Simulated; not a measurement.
## Magnetic state of free-standing square Cr monolayer from several starts

Does free-standing square Cr monolayer prefer parallel or opposed moments?

Main program and level: unnamed code; PBE; plane-wave spin-polarised DFT, collinear, PAW, relaxation of atoms; PAW set soft_1.

Report form: the programs' logs are mostly left out.

## Step 1: The starting structure

The cell holds 1 atom: 1 Cr. Its edges and angles: a = 2.714 Å, b = 2.714 Å, c = 14.000 Å, α = 90.0°, β = 90.0°, γ = 90.0°. model lattice. Vacuum lies along c.

Coordinates:

```cif
data_structure
_symmetry_space_group_name_H-M 'P 1'
_symmetry_Int_Tables_number 1
_cell_length_a 2.7140
_cell_length_b 2.7140
_cell_length_c 14.0000
_cell_angle_alpha 90.000
_cell_angle_beta 90.000
_cell_angle_gamma 90.000
_cell_volume 103.12
loop_
_atom_site_label
_atom_site_type_symbol
_atom_site_fract_x
_atom_site_fract_y
_atom_site_fract_z
_atom_site_occupancy
Cr1 Cr 0.00000 0.00000 0.50000 1
```

## Step 2: A first, coarse relaxation

input.yaml reads:

```yaml
crystal:
  lattice:
    - [2.714, 0.0, 0.0]
    - [0.0, 2.714, 0.0]
    - [0.0, 0.0, 14.0]
  atoms:
    - { symbol: Cr, position: [0.0, 0.0, 0.5], spin: 2.5 }
magnetization:
  spin_polarized: true
kpoints:
  mp_grid: { grid: [12, 12, 1] }
hamiltonian:
  xc: pbe
  pseudopotentials: { kind: paw, paw: { folder: soft_1 } }
scf:
  occupations: { method: fermi_dirac, width: 0.05 }
  lower_state_search: "off"
relax:
  adjacent_minimum: "off"
  f_tol: 0.05
  max_steps: 40
```

Started as:

```sh
$ dft run input.yaml --threads 4 --pin off --max-ram 8192MiB --backend cpu --events-out ev --progress --plain --runs-dir out
```

Elapsed: 1.7 s, on 4 threads of Arm Neoverse V1, shared host; peak memory 0.35 GiB; 5.4 s of CPU time.

The forces vanish from the start, and no atom moves.

## Step 3: Relaxing the structure

Against step 2, at the same geometry, the k-mesh and the force threshold change.

Changes to input.yaml since step 2:

```diff
@@ -10,3 +10,3 @@
 kpoints:
-  mp_grid: { grid: [12, 12, 1] }
+  mp_grid: { grid: [16, 16, 1] }
 hamiltonian:
@@ -19,3 +19,3 @@
   adjacent_minimum: "off"
-  f_tol: 0.05
-  max_steps: 40
+  f_tol: 0.01
+  max_steps: 60
```

Elapsed: 2.4 s, on 4 threads; peak memory 0.4 GiB; 8.3 s of CPU time.

The forces vanish from the start, and no atom moves.

## Step 4: Order 1, typed as ferro +

A self-consistent run from these starting moments shows which magnetic state they lead to.

All moments start parallel, the simplest order.

input.yaml, the sections that differ from step 3:

```yaml
scf:
  occupations: { method: fermi_dirac, width: 0.05 }
checkpoint:
  write: ground.run
  compress: false
  write_wavefunctions: false
  write_every: 100000
# crystal, magnetization, kpoints, hamiltonian: as in step 3
# relax: removed
```

It took 2.1 s on 4 threads; peak memory 0.39 GiB.

Site moment by atom:

```csv
atom,site moment (μB)
Cr1,3.66
```

The run ends ferromagnetic, with moments up to 3.66 μB.

## Step 5: Order 2, typed as antiferro q=(1/2,1/2,0) +−

Wavevectors q are in fractions of the reciprocal vectors of the first cell as typed.

Opposed moments come next; the k mesh has the same density, so that energies compare.

The cell is doubled to 2 atoms to hold this order.

input.yaml, the sections that differ from step 4:

```yaml
crystal:
  lattice:
    - [5.428, 0.0, 0.0]
    - [2.714, 2.714, 0.0]
    - [0.0, 0.0, 14.0]
  atoms:
    - { symbol: Cr, position: [0.0, 0.0, 0.5], spin: 2.5 }
    - { symbol: Cr, position: [0.5, 0.0, 0.5], spin: -2.5 }
kpoints:
  mp_grid: { grid: [8, 16, 1] }
# magnetization, hamiltonian, scf, checkpoint: as in step 4
```

It took 2.8 s on 4 threads; peak memory 0.56 GiB.

Site moment by atom:

```csv
atom,site moment (μB)
Cr1,3.66
Cr2,-3.66
```

The run ends antiferromagnetic, with moments up to 3.66 μB, 606 meV an atom below the first run in free energy.

## Step 6: Run 3 (antiferro q=(0,1/2,0) +−)

The cell is doubled to 2 atoms to hold this order.

This run holds the same structure in another cell (a 5.428 → 2.714 Å, b 3.838 → 5.428 Å, γ 45.0 → 90.0°).

input.yaml, the sections that differ from step 5:

```yaml
crystal:
  lattice:
    - [2.714, 0.0, 0.0]
    - [0.0, 5.428, 0.0]
    - [0.0, 0.0, 14.0]
  atoms:
    - { symbol: Cr, position: [0.0, 0.0, 0.5], spin: 2.5 }
    - { symbol: Cr, position: [0.0, 0.5, 0.5], spin: -2.5 }
kpoints:
  mp_grid: { grid: [16, 8, 1] }
# magnetization, hamiltonian, scf, checkpoint: as in step 5
```

Wall time 4 s (4 threads); peak memory 0.62 GiB.

Site moment by atom:

```csv
atom,site moment (μB)
Cr1,3.83
Cr2,-3.83
```

The run ends antiferromagnetic, with moments up to 3.83 μB, 424 meV an atom below the first run in free energy.

## Step 7: Energies of the orders

Lowest of the starts tried; no proof of the ground state. Ranking, by row:

```csv
typed order,final state,order kept,energy over the lowest (meV an atom),energy (meV a magnetic atom),largest moment (μB),net moment (μB a cell),atoms
"antiferro q=(1/2,1/2,0) +-",antiferromagnetic,yes,0,0,3.66,0,2
"antiferro q=(0,1/2,0) +-",antiferromagnetic,yes,182.6,182.6,3.834,0,2
ferro +,ferromagnetic,yes,606.4,606.4,3.665,4.292,1
```

## Step 8: Check by the couplings

Couplings from a run on the lowest state (constrained moments), the nearest shells, then any above a tenth of the largest J:

```csv
pair,distance (Å),mean J (meV),range within the shell (meV)
Cr–Cr,2.71,-58.5,0
Cr–Cr,3.84,-12.4,0
```

With E = −Σ J e·e over ordered pairs, summed pair by pair out to 5.43 Å, the orders cost (meV a magnetic atom):

```csv
typed order,self-consistent,from the couplings
"antiferro q=(1/2,1/2,0) +-",0.0,0.0
"antiferro q=(0,1/2,0) +-",182.6,134.8
ferro +,606.4,467.7
```

## Step 9: Results

| Item | Value |
| --- | --- |
| lowest state found | antiferromagnetic (typed antiferro q=(1/2,1/2,0) +−) |
| largest site moment in that state | 3.66 μB |
| net moment a cell in that state | 0 μB |
| next state | antiferromagnetic, 183 meV a magnetic atom higher |

Of the runs that finished, the antiferromagnetic state from the start «antiferro q=(1/2,1/2,0) +−» lies lowest, with moments up to 3.66 μB, 183 meV a magnetic atom below the next, another antiferromagnetic state. The moments on Cr change by no more than 5 % between the orders, so they keep their size. The couplings rank the orders as the self-consistent runs do; the largest miss is 139 meV, on an order at 606 meV.

To bear in mind: Only free energies at a smearing of 0.05 eV are compared; with states at the Fermi level the differences shift at zero width. Only 3 distinct collinear end states were compared; further patterns, canted and longer-period orders are not in the ranking.

[Logs and program files are shortened in this print: banners, set-up blocks, solver, clock and traceback lines can be left out without a mark of their own.]

[Logs are printed without paths, hosts, clocks, repeated set-up lines and the standing remarks that a program may print on its own settings, such as how far it seeks lower states.]

[Hosts, paths, dates, database ids (printed as entryN), source tags and the programs' standing remarks are cut or masked in the printed files.]

[Where a cell is said to come from a database of computed structures, the database is the Materials Project.]
